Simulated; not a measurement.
Entries from a set of simulations; values are calculated unless marked as measured.

```xyz
5
Lattice="4.265 0.000 0.000 0.000 4.265 0.000 0.000 0.000 4.265" Properties=species:S:1:pos:R:3 pbc="T T T" subject="Phonons of Ta3BAu (Ta3AuB antiperovskite)" method="DFT LDA, scalar-relativistic, plane waves, PAW" program="unnamed code" settings_of_one_run="cutoff 420 eV, 6×6×6 k-mesh, Methfessel-Paxton occupations, smearing width 0.2 eV, 2×2×2 q-mesh" cost="4 runs, 3.3 min in all on 4 threads of Arm Neoverse V1, shared host (the runs of this entry)" notes="The structure was built from a prototype and need not be the compound’s stable phase. The program’s warnings: vibrations at or below zero. No spin–orbit coupling, which matters for Au and Ta. The structure is a hand-built model. The structure was built by hand as an ordered model, and its stability against other phases was not tested." phonon_run_of_the_rows_without_a_label_of_their_own="LDA, q 2×2×2, k 6×6×6" softest_mode_on_the_q_mesh="-55.1 cm⁻¹ at q = (0.5, 0.5, 0.5)" highest_frequency_solved_or_plainly_interpolated="773 cm⁻¹"
Au    0.000    0.000    0.000
Ta    2.133    2.133    0.000
Ta    2.133    0.000    2.133
Ta    0.000    2.133    2.133
B     2.133    2.133    2.133
```

[Logs are printed without paths, hosts, clocks, repeated set-up lines and the standing remarks that a program may print on its own settings, such as how far it seeks lower states.]

[Hosts, paths, dates, database ids (printed as entryN), source tags and the programs' standing remarks are cut or masked in the printed files.]
